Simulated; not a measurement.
# Scatterers in a linear Ag chain, part 2 of 6

Which defect blocks the current most, and in which spin?

DFT LDA, plane waves, PAW; relaxation of a chain's period (the session's first sound run).

So far. Step 2 (Relaxation of atoms and period): The cell's length comes to 2.544 Å with no moment. Step 3 (Bands of the perfect wire): At the computed energy nearest the Fermi level there are 1 channel a spin, and the thermal average gives 1.000 G₀.

**4. Relaxation of the scattering region, 14 atoms, spin none, defect SS set into the chain**

This step: DFT LDA, plane waves, PAW; relaxation of a junction in a chain, ends held.

System of this step: linear Ag chain, SS set into the chain. The cell holds 14 atoms: 12 Ag and 2 S. Cell: a = 7.500 Å, b = 7.500 Å, c = 34.581 Å, α = 90.0°, β = 90.0°, γ = 90.0°. Regions: held atoms, 7 atoms (7 Ag); free atoms, 7 atoms (5 Ag and 2 S). Vacuum lies along a and b. The structure's axis is c.

7 atoms at the defect are free to relax, while 7 stay where the perfect chain has them, so that the ends still repeat as a lead.

Input file input.yaml:

```yaml
crystal:
  lattice:
    - [7.5, 0.0, 0.0]
    - [0.0, 7.5, 0.0]
    - [0.0, 0.0, 34.5814161237]
  atoms:
    - { symbol: Ag, position: [0.5, 0.5, 0.0] }
    - { symbol: Ag, position: [0.5, 0.5, 0.073566527] }
    - { symbol: Ag, position: [0.5, 0.5, 0.147133054] }
    - { symbol: Ag, position: [0.5, 0.5, 0.22069958] }
    - { symbol: Ag, position: [0.5, 0.5, 0.294266107] }
    - { symbol: Ag, position: [0.5, 0.5, 0.367832634] }
    - { symbol: Ag, position: [0.5, 0.5, 0.441399161] }
    - { symbol: Ag, position: [0.5, 0.5, 0.632167366] }
    - { symbol: Ag, position: [0.5, 0.5, 0.705733893] }
    - { symbol: Ag, position: [0.5, 0.5, 0.77930042] }
    - { symbol: Ag, position: [0.5, 0.5, 0.852866946] }
    - { symbol: Ag, position: [0.5, 0.5, 0.926433473] }
    - { symbol: S, position: [0.52, 0.5, 0.510077667] }
    - { symbol: S, position: [0.48, 0.5, 0.567912199] }
kpoints:
  mp_grid: { grid: [1, 1, 2] }
scf:
  occupations: { method: fermi_dirac, width: 0.05 }
hamiltonian:
  xc: lda
relax:
  constraints: [{ sites: [0, 1, 2, 3, 9, 10, 11] }]
  f_tol: 0.03
  max_steps: 40
```

Started as:

```sh
> dft run input.yaml --threads 4 --pin off --max-ram 8192MiB --backend cpu --events-out ev --progress --plain --runs-dir out
```

Numbers of over 12 decimals in the logs are rounded to 6 here.

What it wrote:

```text
[...]
Crystal: 14 atoms, lattice volume = 1945.205 Å³
Basis set: ecut = 420 eV, 38051 PW (Γ)
Bands: 144, of which v1, the nominal top of the filled ones, is band 120 counted from 1 (119 counted from 0)
Symmetry: 2 space group operations
[...]
k-points: 2
[...]
SCF iter   1: F=—  HF=-91210.929922 eV  |F-HF|=—  |Δ(HF+E_count)|=         —  Δρ=3.27e-3  dr2=1.20e0  ethr=1.77e-3  ⟨swp⟩=7.5  Hψ=1226  notcnv=0  defer=6
[...]
SCF iter  12: F=-91210.853855 eV  HF=-91210.853872 eV  |F-HF|=1.64e-5  |Δ(HF+E_count)|=   3.16e-7  Δρ=1.44e-5  dr2=1.80e-5  ethr=9.37e-9  ⟨swp⟩=4.0  Hψ=913  notcnv=0
SCF 1 converged in 12 iterations: F = -91210.853855 eV  dr2 = 1.80e-5
[...]
relax step   1: F+E_penalty+E_count = -91210.85385543 eV  Δ(F+E_penalty+E_count) = +0.000e0 eV  max|allowed force component| = 1.672e0 eV/Å  Δτ_max = 0.0000 Å  (12 SCF iters, dr2 threshold 2.25e-5 eV, accepted)
[...]
SCF iter   8: F=-91211.183735 eV  HF=-91211.183749 eV  |F-HF|=1.39e-5  |Δ(HF+E_count)|=   7.16e-6  Δρ=2.23e-5  dr2=2.39e-5  ethr=4.17e-8  ⟨swp⟩=3.0  Hψ=930  notcnv=0
SCF 2 converged in 8 iterations: F = -91211.183735 eV  dr2 = 2.39e-5
relax step   2: F+E_penalty+E_count = -91211.18373475 eV  Δ(F+E_penalty+E_count) = -3.299e-1 eV  max|allowed force component| = 1.186e0 eV/Å  Δτ_max = 0.1750 Å  (8 SCF iters, dr2 threshold 1.00e-4 eV, accepted)
SCF iter   1: F=—  HF=-91211.626551 eV  |F-HF|=—  |Δ(HF+E_count)|=         —  Δρ=2.75e-3  dr2=8.41e-2  ethr=6.75e-4  ⟨swp⟩=6.5  Hψ=766  notcnv=0  defer=27
[...]
SCF iter   8: F=-91211.602856 eV  HF=-91211.602870 eV  |F-HF|=1.35e-5  |Δ(HF+E_count)|=   4.67e-5  Δρ=1.79e-5  dr2=1.73e-5  ethr=3.67e-8  ⟨swp⟩=3.0  Hψ=1015  notcnv=0
SCF 3 converged in 8 iterations: F = -91211.602856 eV  dr2 = 1.73e-5
relax step   3: F+E_penalty+E_count = -91211.60285625 eV  Δ(F+E_penalty+E_count) = -4.191e-1 eV  max|allowed force component| = 1.164e0 eV/Å  Δτ_max = 0.1987 Å  (8 SCF iters, dr2 threshold 8.80e-5 eV, accepted)
[...]
relax step   4: F+E_penalty+E_count = -91211.87134377 eV  Δ(F+E_penalty+E_count) = -2.685e-1 eV  max|allowed force component| = 6.112e-1 eV/Å  Δτ_max = 0.1949 Å  (8 SCF iters, dr2 threshold 1.00e-4 eV, accepted)
[...]
relax step   5: F+E_penalty+E_count = -91211.93842544 eV  Δ(F+E_penalty+E_count) = -6.708e-2 eV  max|allowed force component| = 1.808e-1 eV/Å  Δτ_max = 0.1767 Å  (6 SCF iters, dr2 threshold 1.00e-4 eV, accepted)
[...]
relax step   6: F+E_penalty+E_count = -91211.94424794 eV  Δ(F+E_penalty+E_count) = -5.823e-3 eV  max|allowed force component| = 3.897e-2 eV/Å  Δτ_max = 0.0424 Å  (8 SCF iters, dr2 threshold 2.86e-6 eV, accepted)
[...]
relax step   7: F+E_penalty+E_count = -91211.94506300 eV  Δ(F+E_penalty+E_count) = -8.151e-4 eV  max|allowed force component| = 2.945e-2 eV/Å  Δτ_max = 0.0446 Å  (8 SCF iters, accepted)
[...]
relax step   8: F+E_penalty+E_count = -91211.94595603 eV  Δ(F+E_penalty+E_count) = -8.930e-4 eV  max|allowed force component| = 1.220e-2 eV/Å  Δτ_max = 0.0451 Å  (9 SCF iters, accepted)
SCF iter   1: F=—  HF=-91211.949157 eV  |F-HF|=—  |Δ(HF+E_count)|=         —  Δρ=5.10e-4  dr2=5.07e-3  ethr=1.97e-5  ⟨swp⟩=5.5  Hψ=655  notcnv=0  defer=28
[...]
SCF iter   9: F=-91211.946397 eV  HF=-91211.946397 eV  |F-HF|=1.40e-8  |Δ(HF+E_count)|=   2.17e-8  Δρ=8.23e-7  dr2=2.56e-8  ethr=4.17e-11  ⟨swp⟩=4.0  Hψ=919  notcnv=0
SCF 9 converged in 9 iterations: F = -91211.946397 eV  dr2 = 2.56e-8
relax step   9: F+E_penalty+E_count = -91211.94639719 eV  Δ(F+E_penalty+E_count) = -4.412e-4 eV  max|allowed force component| = 7.286e-3 eV/Å  Δτ_max = 0.0587 Å  (9 SCF iters, accepted)
SCF converged after 9 iterations
Free energy (F): -91211.946397 eV
[...]
Internal energy: -91211.833375 eV  (E = F + TS)
E sigma→0 (E₀):  -91211.889886 eV
Entropy (-TS):   -0.113022 eV (-8.073 meV/atom)
Fermi energy:    -2.986613 eV
[...]
--- Forces (eV/Å), atoms counted from 1 ---
  atom   1  Ag     0.00031948     0.00000000    -0.00128939
  atom   2  Ag    -0.00007489     0.00000000    -0.00166490
  atom   3  Ag    -0.00183283     0.00000000     0.02013978
  atom   4  Ag     0.00579164     0.00000000     0.60097147
  atom   5  Ag    -0.00012213     0.00000000     0.00609455
  atom   6  Ag    -0.00115661     0.00000000    -0.00050126
  atom   7  Ag     0.00256452     0.00000000    -0.00118947
  atom   8  Ag    -0.00382026     0.00000000    -0.00116086
  atom   9  Ag     0.00099163     0.00000000    -0.00099311
  atom  10  Ag     0.00530771     0.00000000    -0.59983988
  atom  11  Ag    -0.00781800     0.00000000    -0.02674783
  atom  12  Ag     0.00005785     0.00000000     0.00463354
  atom  13  S     -0.00548467     0.00000000    -0.00573802
  atom  14  S      0.00526990     0.00000000     0.00728621
  max |Σ_I F_I| component: 6.66e-6 eV/Å
--- Relaxed structure (9 steps of the walk, 9 accepted, 0 SCFs on fresh bases) ---
  F+E_penalty+E_count = -91211.94639719 eV   max|allowed force component| = 7.286e-3 eV/Å
  atoms:
    - { symbol: Ag, position: [0.5, 0.5, 0.0] }
    - { symbol: Ag, position: [0.5, 0.5, 0.073566527] }
    - { symbol: Ag, position: [0.5, 0.5, 0.147133054] }
    - { symbol: Ag, position: [0.5, 0.5, 0.22069958] }
    - { symbol: Ag, position: [0.496981, 0.5, 0.298461] }
    - { symbol: Ag, position: [0.521129, 0.5, 0.376067] }
    - { symbol: Ag, position: [0.505566, 0.5, 0.453496] }
    - { symbol: Ag, position: [0.493261, 0.5, 0.624027] }
    - { symbol: Ag, position: [0.478792, 0.5, 0.701399] }
    - { symbol: Ag, position: [0.5, 0.5, 0.779300] }
    - { symbol: Ag, position: [0.5, 0.5, 0.852866946] }
    - { symbol: Ag, position: [0.5, 0.5, 0.926433473] }
    - { symbol: S, position: [0.596475, 0.5, 0.519142] }
    - { symbol: S, position: [0.402933, 0.5, 0.558322] }
```

Run time: 75 s. Hardware: 4 threads of Arm Neoverse V2, shared host; peak memory 2.4 GiB; 4.8 min of CPU time.

Step by step:

| step | energy less that of the first step (eV) | largest force component (eV/Å) |
| --- | --- | --- |
| 1 | 0.0000 | 1.6720 |
| 2 | -0.3299 | 1.1863 |
| 3 | -0.7490 | 1.1637 |
| 4 | -1.0175 | 0.6112 |
| 5 | -1.0846 | 0.1808 |
| 6 | -1.0904 | 0.0390 |
| 7 | -1.0912 | 0.0294 |
| 8 | -1.0921 | 0.0122 |
| 9 | -1.0925 | 0.0073 |

Forces are held to the 2 operations that the run works with; a distortion that breaks them can't arise in this run.

The atoms that moved most (Å):

| atom | dx | dy | dz | length |
| --- | --- | --- | --- | --- |
| S14 | -0.578 | 0.000 | -0.332 | 0.666 |
| S13 | 0.574 | 0.000 | 0.313 | 0.654 |
| Ag7 | 0.042 | 0.000 | 0.418 | 0.420 |
| Ag6 | 0.158 | 0.000 | 0.285 | 0.326 |
| Ag8 | -0.051 | 0.000 | -0.282 | 0.286 |
| Ag9 | -0.159 | 0.000 | -0.150 | 0.219 |
| Ag5 | -0.023 | 0.000 | 0.145 | 0.147 |

Final coordinates:

```cif
data_structure
_symmetry_space_group_name_H-M 'P 1'
_symmetry_Int_Tables_number 1
_cell_length_a 7.5000
_cell_length_b 7.5000
_cell_length_c 34.5814
_cell_angle_alpha 90.000
_cell_angle_beta 90.000
_cell_angle_gamma 90.000
_cell_volume 1945.20
loop_
_atom_site_label
_atom_site_type_symbol
_atom_site_fract_x
_atom_site_fract_y
_atom_site_fract_z
_atom_site_occupancy
Ag1 Ag 0.50000 0.50000 0.00000 1
Ag2 Ag 0.50000 0.50000 0.07357 1
Ag3 Ag 0.50000 0.50000 0.14713 1
Ag4 Ag 0.50000 0.50000 0.22070 1
Ag5 Ag 0.49698 0.50000 0.29846 1
Ag6 Ag 0.52113 0.50000 0.37607 1
Ag7 Ag 0.50557 0.50000 0.45350 1
Ag8 Ag 0.49326 0.50000 0.62403 1
Ag9 Ag 0.47879 0.50000 0.70140 1
Ag10 Ag 0.50000 0.50000 0.77930 1
Ag11 Ag 0.50000 0.50000 0.85287 1
Ag12 Ag 0.50000 0.50000 0.92643 1
S13 S 0.59647 0.50000 0.51914 1
S14 S 0.40293 0.50000 0.55832 1
```

Numbers from this step:

```
energy at zero smearing : -91211.8899 eV
```

The largest force component on a free atom ends at 0.007 eV/Å, under the limit of 0.03. The first S ends nearest to S at 1.99 Å and Ag at 2.37 Å.

(Continued in part 3 of 6.)

[Logs are printed without paths, hosts, clocks, repeated set-up lines and the standing remarks that a program may print on its own settings, such as how far it seeks lower states.]

[Hosts, paths, dates, database ids (printed as entryN), source tags and the programs' standing remarks are cut or masked in the printed files.]
